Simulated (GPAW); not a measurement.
# S K-edge XANES of BaCu2S2 (I4/mmm)

Aim: the near-edge shape at the S K edge of BaCu2S2 (I4/mmm), and what the core hole does to it.

Calculated with GPAW 26.7.0; X-ray absorption from dipole matrix elements to empty bands, plane-wave PAW LDA.

### Step 1. Starting point

Symmetry: I4/mmm, No. 139, tetragonal system. The conventional cell has a = 3.902 Å, b = 3.902 Å, c = 12.650 Å, α = 90.00°, β = 90.00°, γ = 90.00°. Nearest to Ba lie 8 S at 3.29 Å. Nearest to Cu lie 4 S at 2.39 Å. Nearest to S lie 4 Cu at 2.39 Å and 4 Ba at 3.29 Å. Farther neighbours and most contacts between anions are not listed.

### Step 2. The field without a hole

A plain self-consistent run shows whether there is a gap, which decides the set-up of the core-hole run.

Input file scf.py:

```python
import numpy as np
from ase import Atoms
from ase.parallel import parprint, paropen
from gpaw import GPAW, PW, FermiDirac, Mixer, MixerDif, setup_paths
from gpaw.test import gen
setup_paths.insert(0, '.')
gen('S', name='nch1s', xcname='LDA', corehole=(1, 0, 0), write_xml=True)
from gpaw.mpi import world
world.barrier()

atoms = Atoms('BaCu2S2',
    cell=[[-1.95096482, 1.95096482, 6.32505103],
     [1.95096482, -1.95096482, 6.32505103],
     [1.95096482, 1.95096482, -6.32505103]],
    scaled_positions=[[0, 0, 0],
     [0.25, 0.75, 0.5],
     [0.75, 0.25, 0.5],
     [0.35898888, 0.35898888, 0],
     [0.64101112, 0.64101112, 0]],
    pbc=True)
atoms.calc = calc = GPAW(legacy_gpaw=True, mode=PW(430), xc='LDA', setups={3: 'nch1s'},
    kpts={'size': (9, 9, 9), 'gamma': True}, occupations=FermiDirac(0.05),
    charge=0, mixer=Mixer(0.1, 5, 50), maxiter=150,
    convergence={'density': 0.0001}, txt='scf.txt')
energy = atoms.get_potential_energy() + calc.get_reference_energy()
ef = calc.get_fermi_level()
out = dict(energy=energy, fermi=ef, forces=atoms.get_forces().tolist())
parprint(f'all-electron energy {energy:.4f} eV, Fermi level {ef:.4f} eV')
ev = np.array([[calc.get_eigenvalues(k, s) for k in range(len(calc.get_ibz_k_points()))] for s in range(calc.get_number_of_spins())])
out['homo'], out['lumo'], out['counts'] = ev[ev < ef].max(), ev[ev > ef].min(), sorted(set((ev < ef).sum((0, 2)).tolist()))
out['filled'] = (ev[:, 0] < ef).sum(1).tolist()
import json
with paropen('out.json', 'w') as f:
    json.dump(out, f)
```

The run is started by

```sh
$ OMP_NUM_THREADS=1 mpirun -n 4 gpaw python scf.py
```

Numbers of over 12 decimals in the logs are rounded to 6 here.

The program printed:

```text
Input parameters:
  convergence: {density: 0.0001}
  kpts: {gamma: True,
         size: (9, 9, 9)}
  maxiter: 150
  mixer: {backend: pulay,
          beta: 0.1,
          method: separate,
          nmaxold: 5,
          weight: 50}
  mode: {ecut: 430.0,
         name: pw}
  occupations: {fixmagmom: False,
                name: fermi-dirac,
                width: 0.05}
  setups: {3: nch1s}

Initialize ...

[... PAW data sets ...]

Reference energy: -332659.135534  # eV

Spin-paired calculation

[... convergence settings ...]
Symmetries present (total): 8
  [... symmetry matrices ...]

729 k-points: 9 x 9 x 9 Monkhorst-Pack grid
75 k-points in the irreducible part of the Brillouin zone
       k-points in crystal coordinates                weights
   0:     0.00000000    0.00000000    0.00000000          1/729
   1:     0.11111111   -0.11111111    0.00000000          4/729
   2:     0.11111111   -0.11111111    0.11111111          4/729
   3:     0.11111111    0.00000000    0.00000000          8/729
   4:     0.11111111    0.11111111   -0.11111111          2/729
   5:     0.22222222   -0.22222222    0.00000000          4/729
   6:     0.22222222   -0.22222222    0.11111111          8/729
   7:     0.22222222   -0.22222222    0.22222222          4/729
   8:     0.22222222   -0.11111111    0.00000000         16/729
   9:     0.22222222   -0.11111111    0.11111111          8/729
          ...
  74:     0.44444444    0.44444444    0.44444444          8/729

Wave functions: Plane wave expansion
  Cutoff energy: 430.000 eV
  Number of coefficients (min, max): 1930, 1982
  Pulay-stress correction: 0.000000 eV/Ang^3 (de/decut=0.000000)
  Using FFTW library
  Wavefunction extrapolation:
    Improved wavefunction reuse through dual PAW basis

Occupation numbers: Fermi-Dirac:
  width: 0.0500  # eV

Eigensolver
   Davidson(niter=2)

Densities:
  Coarse grid: 35*35*35 grid
  Fine grid: 70*70*70 grid
  Total Charge: 0.000000

Density mixing:
  Method: separate
  Backend: pulay
  Linear mixing parameter: 0.1
  old densities: 5
  Width of damping distribution: 1.1
  Damping of long wavelength oscillations: 50

[... Hamiltonian set-up ...]
Number of atoms: 5
Number of atomic orbitals: 31
Number of bands in calculation: 31
Number of valence electrons: 44
Bands to converge: occupied

... initialized

Initializing position-dependent things.

Density initialized from atomic densities
Creating initial wave functions:
  31 bands from LCAO basis set

       S

       S Cu
            Cu

       Ba

Atomic positions and initial magnetic moments

Positions:
   0 Ba     0.000000    0.000000    0.000000    ( 0.0000,  0.0000,  0.0000)
   1 Cu     1.950965    0.000000    3.162526    ( 0.0000,  0.0000,  0.0000)
   2 Cu     0.000000    1.950965    3.162526    ( 0.0000,  0.0000,  0.0000)
   3 S      0.000000   -0.000000    4.541246    ( 0.0000,  0.0000,  0.0000)
   4 S     -0.000000    0.000000    8.108856    ( 0.0000,  0.0000,  0.0000)

Unit cell:
           periodic     x           y           z      points  spacing
  1. axis:    yes   -1.950965    1.950965    6.325051    35     0.1065
  2. axis:    yes    1.950965   -1.950965    6.325051    35     0.1065
  3. axis:    yes    1.950965    1.950965   -6.325051    35     0.0788

  Lengths:   6.900638   6.900638   6.900638
  Angles:  147.154493 147.154493  47.135085

Effective grid spacing dv^(1/3) = 0.1310

iter:   1   -27.499411
iter:   2   -26.264483   -0.97  -1.29
iter:   3   -25.832444   -1.29  -1.39
iter:   4   -25.775526   -2.43  -1.51
iter:   5   -25.707921   -2.22  -1.68
iter:   6   -25.695628   -2.40  -1.89
iter:   7   -25.691035c  -3.20  -2.40
iter:   8   -25.689288c  -3.82  -2.78
iter:   9   -25.689229c  -4.98  -3.20
iter:  10   -25.689236c  -5.84  -3.36
iter:  11   -25.689217c  -5.76  -3.49
iter:  12   -25.689213c  -6.23  -3.71
iter:  13   -25.689212c  -7.15  -3.94
iter:  14   -25.689213c  -7.42c -4.06c

Converged after 14 iterations.

Dipole moment: (0.000000, -0.000000, -0.000000) |e|*Ang

Energy contributions relative to reference atoms: (reference = -332659.135534)

Kinetic:         -3.036719
Potential:       +1.703551
External:        +0.000000
XC:             -24.534885
Entropy (-ST):   -0.000294
Local:           +0.178987
SIC:             +0.000000
--------------------------
Free energy:    -25.689360
Extrapolated:   -25.689213

Showing only first 2 kpts
 Kpt  Band  Eigenvalues  Occupancy
  0    20      7.77950    1.98483
  0    21      7.77950    1.98483
  0    22      8.15965    0.12253
  0    23      9.02153    0.00000

  1    20      7.31271    2.00000
  1    21      7.67147    1.99824
  1    22      9.02332    0.00000
  1    23      9.77524    0.00000

Fermi level: 8.02319

Gap: 0.380 eV
Transition (v -> c):
  (s=0, k=0, n=21, [0.00, 0.00, 0.00]) -> (s=0, k=0, n=22, [0.00, 0.00, 0.00])
No difference between direct/indirect transitions

Forces in eV/Ang:
  0 Ba   -0.00000    0.00000    0.00000
  1 Cu   -0.00000    0.00000   -0.00000
  2 Cu   -0.00000    0.00000   -0.00000
  3 S    -0.00000   -0.00000   -0.13804
  4 S     0.00000    0.00000    0.13804
Scalar-relativistic atomic LDA calculation for S (Sulfur, Z=16)
Core hole in 1s state (1s occupation: 2.0)
450 radial gridpoints.
|------------------------------------------------|
|------------------------------------------------|
[... the atom generator's iteration count ...]

Energy contributions:
-------------------------
Kinetic:     +398.923399
XC:           -24.210329
Potential:   -772.509196
-------------------------
Total:       -397.796126

state      eigenvalue         ekin         rmax
-----------------------------------------------
1s^2.0 :   -88.078630   121.519046        0.063
2s^2.0 :    -7.745453    18.438857        0.389
2p^6.0 :    -5.751715    17.606302        0.325
3s^2.0 :    -0.634959     2.788351        1.406
3p^4.0 :    -0.261139     1.948270        1.598
-----------------------------------------------
(units: Bohr and Hartree)

Generating PAW setup
Kinetic energy of the core from tauc = 386.637961
Cutoffs:
rc(s)=1.840
rc(p)=1.850
rc(d)=1.700
rc(vbar)=1.720
rc(comp)=1.430
rc(nct)=1.850

Kinetic energy of the core states: 385.553617
Charge: 0.0
Core electrons: 10.0
Valence electrons: 6.0
Pseudo-core charge: 0.059824
Shape function alpha=4.890
Pseudo-electron charge 6.430847
state    eigenvalue         norm
--------------------------------
3s(2) :    -0.634959     1.191395
*s    :     0.365041
3p(4) :    -0.261139     0.997058
*p    :     0.738861
*d    :     0.000000
--------------------------------

Diagonalizing with gridspacing h=0.050

state   all-electron     PAW
-------------------------------
3s:      -0.634959    -0.635587
3p:      -0.261139    -0.261554
*d:                    0.043150
*f:                    0.074695
-------------------------------
all-electron energy -332684.8247 eV, Fermi level 8.0232 eV
```

The job ended after 1.9 min (4 MPI ranks of Arm Neoverse N1, shared host; peak memory 0.26 GiB; 7.4 min of CPU time).

The mesh shows a gap of 0.38 eV, so the hole is first treated in a charged cell, without the excited electron.

### Step 3. Spectrum without a core hole, S atom 4

This cheap baseline ignores the attraction of the hole: it shows the absorber's empty states as they are in the ground state. The data set with a hole of occupation 0 only carries the core orbital.

The absorber has 4 Cu at 2.39 Å (4-fold, site symmetry 4mm).

Input file xas.py:

```python
import numpy as np
from ase import Atoms
from ase.parallel import parprint, paropen
from gpaw import GPAW, PW, FermiDirac, Mixer, MixerDif, setup_paths
from gpaw.test import gen
setup_paths.insert(0, '.')
gen('S', name='nch1s', xcname='LDA', corehole=(1, 0, 0), write_xml=True)
from gpaw.mpi import world
world.barrier()

atoms = Atoms('BaCu2S2',
    cell=[[-1.95096482, 1.95096482, 6.32505103],
     [1.95096482, -1.95096482, 6.32505103],
     [1.95096482, 1.95096482, -6.32505103]],
    scaled_positions=[[0, 0, 0],
     [0.25, 0.75, 0.5],
     [0.75, 0.25, 0.5],
     [0.35898888, 0.35898888, 0],
     [0.64101112, 0.64101112, 0]],
    pbc=True)
atoms.calc = calc = GPAW(legacy_gpaw=True, mode=PW(430), xc='LDA', setups={3: 'nch1s'},
    kpts={'size': (9, 9, 9), 'gamma': True}, occupations=FermiDirac(0.02),
    charge=0, mixer=Mixer(0.1, 5, 50), maxiter=150,
    convergence={'density': 0.0001}, txt='scf.txt')
energy = atoms.get_potential_energy() + calc.get_reference_energy()
ef = calc.get_fermi_level()
out = dict(energy=energy, fermi=ef, forces=atoms.get_forces().tolist())
parprint(f'all-electron energy {energy:.4f} eV, Fermi level {ef:.4f} eV')
ev = np.array([[calc.get_eigenvalues(k, s) for k in range(len(calc.get_ibz_k_points()))] for s in range(calc.get_number_of_spins())])
out['homo'], out['lumo'], out['counts'] = ev[ev < ef].max(), ev[ev > ef].min(), sorted(set((ev < ef).sum((0, 2)).tolist()))
out['filled'] = (ev[:, 0] < ef).sum(1).tolist()

from ase.units import Ha
from gpaw.xas import dipole_matrix_elements
nb = int(calc.get_number_of_electrons() / 2) + 60
top, nb = nb, nb + 8 + nb // 12
nscf = calc.fixed_density(kpts={'size': (7, 7, 7), 'gamma': True}, nbands=nb,
    convergence={'bands': top, 'eigenstates': 1e-5}, maxiter=60, txt='nscf.txt')
cell = atoms.cell.array
ops = [cell.T @ U.T @ np.linalg.inv(cell.T) for U in nscf.wfs.kd.symmetry.op_scc]
filled = [22]  # bands filled in the ground state, by spin
E = np.arange(-25, 34, 0.1)
fwhm = np.interp(E, [4, 25], [0.9, 3.5])
Y, X, zero, highest = 0, 0, 1e9, 1e9
for spin in range(nscf.get_number_of_spins()):
    wfs = nscf.wfs
    A = dipole_matrix_elements(wfs.setups[3])
    eps = np.zeros((wfs.kd.nibzkpts, nb))
    d = np.zeros((3, A.shape[1], wfs.kd.nibzkpts, nb), complex)
    for kpt in wfs.kpt_u:
        if kpt.s == spin and 3 in kpt.P_ani:
            eps[kpt.k] = kpt.eps_n * Ha
            d[:, :, kpt.k] = (kpt.weight * wfs.nspins / 2) ** 0.5 * np.inner(A, kpt.P_ani[3])
    world.sum(eps)
    world.sum(d)
    T = np.einsum('amkn,bmkn->abkn', d, d.conj()).real
    T = sum(np.einsum('ai,ijkn,bj->abkn', R, T, R) for R in ops) / len(ops)
    empty = np.ones_like(eps, bool) & (np.arange(nb) >= filled[spin])
    zero, highest = min(zero, eps[empty].min()), min(highest, eps[:, top - 1].min())
    lines = [(eps, T, empty)] if spin == 0 else lines + [(eps, T, empty)]
for eps, T, empty in lines:
    f = np.einsum('aakn->akn', T).reshape(3, -1)
    x = eps.ravel() - zero
    w = np.interp(x, E, fwhm) / 2.35482
    g = np.exp(-0.5 * ((E[:, None] - x) / w) ** 2) / (w * (2 * np.pi) ** 0.5)
    Y = Y + (f * empty.ravel()) @ g.T
    X = X + (f * ~empty.ravel()) @ g.T
out.update(E=E.round(2).tolist(), xas=Y.tolist(), xes=X.tolist(), zero=zero, valid=highest - zero, nk=len(eps), nb=nb)
for i in range(0, len(E), 10):
    parprint(f'{E[i]:7.2f}', *(f'{v:10.3e}' for v in Y[:, i]))
import json
with paropen('out.json', 'w') as f:
    json.dump(out, f)
```

The run is started by

```sh
$ OMP_NUM_THREADS=1 mpirun -n 4 gpaw python xas.py
```

The program printed:

```text
Input parameters:
  convergence: {density: 0.0001}
  kpts: {gamma: True,
         size: (9, 9, 9)}
  maxiter: 150
  mixer: {backend: pulay,
          beta: 0.1,
          method: separate,
          nmaxold: 5,
          weight: 50}
  mode: {ecut: 430.0,
         name: pw}
  occupations: {fixmagmom: False,
                name: fermi-dirac,
                width: 0.02}
  setups: {3: nch1s}

Initialize ...

[...]
*p    :     0.738861
*d    :     0.000000
--------------------------------

Diagonalizing with gridspacing h=0.050

state   all-electron     PAW
-------------------------------
3s:      -0.634959    -0.635587
3p:      -0.261139    -0.261554
*d:                    0.043150
*f:                    0.074695
-------------------------------
all-electron energy -332684.8248 eV, Fermi level 7.9828 eV
[...]
32.00  2.639e-06  2.639e-06  2.692e-06
  33.00  2.567e-06  2.567e-06  2.497e-06
[key lines of the parts left out:]
Converged after 14 iterations.
Dipole moment: (0.000000, -0.000000, -0.000000) |e|*Ang
Free energy:    -25.689309
Fermi level: 7.98278
```

Wall time 3.7 min (4 MPI ranks); peak memory 0.37 GiB.

The S K spectrum, S atom 4, no core hole (energy from the lowest empty level; intensity scaled to a mean of 1 over the first 20 eV; polarised curves are means over the symmetry-equivalent atoms):

| E (eV) | isotropic | ε ⊥ c | ε ∥ c |
| --- | --- | --- | --- |
| -2.0 | 0.00 | 0.00 | 0.00 |
| -1.5 | 0.00 | 0.00 | 0.00 |
| -1.0 | 0.00 | 0.00 | 0.00 |
| -0.5 | 0.00 | 0.00 | 0.00 |
| 0.0 | 0.01 | 0.01 | 0.01 |
| 0.5 | 0.07 | 0.05 | 0.10 |
| 1.0 | 0.21 | 0.13 | 0.39 |
| 1.5 | 0.41 | 0.23 | 0.76 |
| 2.0 | 0.60 | 0.42 | 0.96 |
| 2.5 | 0.82 | 0.73 | 1.01 |
| 3.0 | 0.90 | 0.89 | 0.94 |
| 3.5 | 1.01 | 1.07 | 0.91 |
| 4.0 | 1.55 | 1.77 | 1.12 |
| 4.5 | 1.97 | 2.24 | 1.42 |
| 5.0 | 2.15 | 2.32 | 1.80 |
| 5.5 | 2.13 | 2.24 | 1.91 |
| 6.0 | 1.96 | 2.05 | 1.78 |
| 6.5 | 1.76 | 1.82 | 1.66 |
| 7.0 | 1.40 | 1.36 | 1.50 |
| 7.5 | 1.04 | 0.94 | 1.24 |
| 8.0 | 0.83 | 0.76 | 0.98 |
| 8.5 | 0.84 | 0.83 | 0.86 |
| 9.0 | 0.95 | 0.99 | 0.87 |
| 9.5 | 0.99 | 1.00 | 0.95 |
| 10.0 | 0.93 | 0.87 | 1.06 |
| 10.5 | 0.87 | 0.75 | 1.11 |
| 11.0 | 0.82 | 0.71 | 1.04 |
| 11.5 | 0.80 | 0.73 | 0.93 |
| 12.0 | 0.80 | 0.77 | 0.85 |
| 12.5 | 0.83 | 0.84 | 0.82 |
| 13.0 | 0.88 | 0.90 | 0.82 |
| 13.5 | 0.91 | 0.94 | 0.84 |
| 14.0 | 0.92 | 0.94 | 0.88 |
| 14.5 | 0.94 | 0.95 | 0.91 |
| 15.0 | 0.95 | 0.98 | 0.91 |
| 15.5 | 0.97 | 1.01 | 0.88 |
| 16.0 | 0.97 | 1.03 | 0.84 |
| 16.5 | 0.96 | 1.03 | 0.84 |
| 17.0 | 0.95 | 1.00 | 0.87 |
| 17.5 | 0.94 | 0.95 | 0.91 |
| 18.0 | 0.91 | 0.90 | 0.95 |
| 18.5 | 0.88 | 0.84 | 0.96 |
| 19.0 | 0.84 | 0.80 | 0.93 |
| 19.5 | 0.80 | 0.76 | 0.88 |
| 20.0 | 0.77 | 0.74 | 0.83 |
| 20.5 | 0.74 | 0.72 | 0.78 |
| 21.0 | 0.72 | 0.71 | 0.74 |
| 21.5 | 0.69 | 0.69 | 0.70 |
| 22.0 | 0.66 | 0.66 | 0.65 |
| 22.5 | 0.62 | 0.63 | 0.60 |
| 23.0 | 0.59 | 0.61 | 0.56 |
| 23.5 | 0.57 | 0.59 | 0.53 |
| 24.0 | 0.56 | 0.58 | 0.51 |
| 24.5 | 0.57 | 0.59 | 0.52 |
| 25.0 | 0.60 | 0.62 | 0.56 |
| 25.5 | 0.66 | 0.68 | 0.61 |
| 26.0 | 0.73 | 0.75 | 0.69 |
| 26.5 | 0.81 | 0.82 | 0.78 |
| 27.0 | 0.89 | 0.90 | 0.88 |
| 27.5 | 0.97 | 0.96 | 0.97 |
| 28.0 | 1.02 | 1.01 | 1.04 |
| 28.5 | 1.05 | 1.03 | 1.08 |
| 29.0 | 1.05 | 1.02 | 1.09 |
| 29.5 | 1.02 | 1.00 | 1.07 |
| 30.0 | 0.98 | 0.96 | 1.02 |
| 30.5 | 0.93 | 0.91 | 0.97 |

Main maxima below 24 eV (height): 5.2 eV (2.18), 9.4 eV (0.99) and 15.9 eV (0.97). A K edge sees empty p states on the absorber.

The same matrix elements for filled bands give the S K emission of S atom 4 (ground-state approximation; energy from the lowest empty level, largest value 1):

| E (eV) | emission |
| --- | --- |
| -24.00 | 0.00 |
| -23.25 | 0.00 |
| -22.50 | 0.00 |
| -21.75 | 0.00 |
| -21.00 | 0.00 |
| -20.25 | 0.00 |
| -19.50 | 0.00 |
| -18.75 | 0.00 |
| -18.00 | 0.00 |
| -17.25 | 0.00 |
| -16.50 | 0.00 |
| -15.75 | 0.00 |
| -15.00 | 0.00 |
| -14.25 | 0.00 |
| -13.50 | 0.01 |
| -12.75 | 0.01 |
| -12.00 | 0.00 |
| -11.25 | 0.00 |
| -10.50 | 0.00 |
| -9.75 | 0.00 |
| -9.00 | 0.00 |
| -8.25 | 0.00 |
| -7.50 | 0.00 |
| -6.75 | 0.06 |
| -6.00 | 0.35 |
| -5.25 | 0.42 |
| -4.50 | 0.99 |
| -3.75 | 0.34 |
| -3.00 | 0.07 |
| -2.25 | 0.11 |
| -1.50 | 0.33 |
| -0.75 | 0.36 |
| 0.00 | 0.06 |
| 0.75 | 0.00 |
| 1.50 | 0.00 |
| 2.25 | 0.00 |
| 3.00 | 0.00 |

Emission maxima: -4.4 eV (1.00) and -1.0 eV (0.42).

### Step 4. Supercell without a hole, the energy reference

The photon energy needs a difference of total energies, so the cell and mesh of the coming hole run are first run without a hole.

scf.py: that of step 2 with these lines changed.

```diff
@@ -10,14 +10,29 @@
 
-atoms = Atoms('BaCu2S2',
-    cell=[[-1.95096482, 1.95096482, 6.32505103],
-     [1.95096482, -1.95096482, 6.32505103],
-     [1.95096482, 1.95096482, -6.32505103]],
+atoms = Atoms('Ba4Cu8S8',
+    cell=[[1.95096482, -1.95096482, -6.32505103],
+     [-7.80385929, 0, 0],
+     [0, 7.80385929, 0]],
     scaled_positions=[[0, 0, 0],
-     [0.25, 0.75, 0.5],
-     [0.75, 0.25, 0.5],
-     [0.35898888, 0.35898888, 0],
-     [0.64101112, 0.64101112, 0]],
+     [0, 0.5, 0],
+     [0, 0.5, 0.5],
+     [0, 0, 0.5],
+     [0.5, 0.625, 0.875],
+     [0.5, 0.125, 0.875],
+     [0.5, 0.125, 0.375],
+     [0.5, 0.625, 0.375],
+     [0.5, 0.875, 0.125],
+     [0.5, 0.375, 0.125],
+     [0.5, 0.375, 0.625],
+     [0.5, 0.875, 0.625],
+     [0.28202224, 0.82050556, 0.82050556],
+     [0.28202224, 0.32050556, 0.82050556],
+     [0.28202224, 0.32050556, 0.32050556],
+     [0.28202224, 0.82050556, 0.32050556],
+     [0.71797776, 0.67949444, 0.67949444],
+     [0.71797776, 0.17949444, 0.67949444],
+     [0.71797776, 0.17949444, 0.17949444],
+     [0.71797776, 0.67949444, 0.17949444]],
     pbc=True)
-atoms.calc = calc = GPAW(legacy_gpaw=True, mode=PW(430), xc='LDA', setups={3: 'nch1s'},
-    kpts={'size': (9, 9, 9), 'gamma': True}, occupations=FermiDirac(0.05),
+atoms.calc = calc = GPAW(legacy_gpaw=True, mode=PW(430), xc='LDA', setups={12: 'nch1s'},
+    kpts={'size': (3, 2, 2), 'gamma': True}, occupations=FermiDirac(0.02),
     charge=0, mixer=Mixer(0.1, 5, 50), maxiter=150,
```

The run is started by

```sh
$ OMP_NUM_THREADS=1 mpirun -n 4 gpaw python scf.py
```

The program printed:

```text
Input parameters:
  convergence: {density: 0.0001}
  kpts: {gamma: True,
         size: (3, 2, 2)}
  maxiter: 150
  mixer: {backend: pulay,
          beta: 0.1,
          method: separate,
          nmaxold: 5,
          weight: 50}
  mode: {ecut: 430.0,
         name: pw}
  occupations: {fixmagmom: False,
                name: fermi-dirac,
                width: 0.02}
  setups: {12: nch1s}

Initialize ...

[...]
3s(2) :    -0.634959     1.191395
*s    :     0.365041
3p(4) :    -0.261139     0.997058
*p    :     0.738861
*d    :     0.000000
--------------------------------

Diagonalizing with gridspacing h=0.050

state   all-electron     PAW
-------------------------------
3s:      -0.634959    -0.635587
3p:      -0.261139    -0.261554
*d:                    0.043150
*f:                    0.074695
-------------------------------
all-electron energy -1330739.1459 eV, Fermi level 7.9801 eV
[key lines of the parts left out:]
Converged after 19 iterations.
Dipole moment: (-0.000000, 0.000000, 0.000000) |e|*Ang
Free energy:   -102.603799
Fermi level: 7.98010
```

Elapsed: 1.7 min, on 4 MPI ranks; peak memory 0.31 GiB; 6.8 min of CPU time.

Reference energy: -1330739.146 eV with the cores included.

(Part 1 of 3 ends here.)

[Banner, clock and machine lines of the logs are left out without a mark of their own.]

[Logs are printed without paths, hosts, clocks, repeated set-up lines and the standing remarks that a program may print on its own settings, such as how far it seeks lower states.]

[Hosts, paths, dates, database ids (printed as entryN), source tags and the programs' standing remarks are cut or masked in the printed files.]

[Lists of maxima count a maximum above −3 eV only where it reaches 4 % of the highest in the window and stands out from its surroundings by 2 % of it (1.5 % where it reaches 55 %); shoulders and weaker maxima are passed over, and of the rest the first, up to two pre-edge ones and the few strongest are named.]
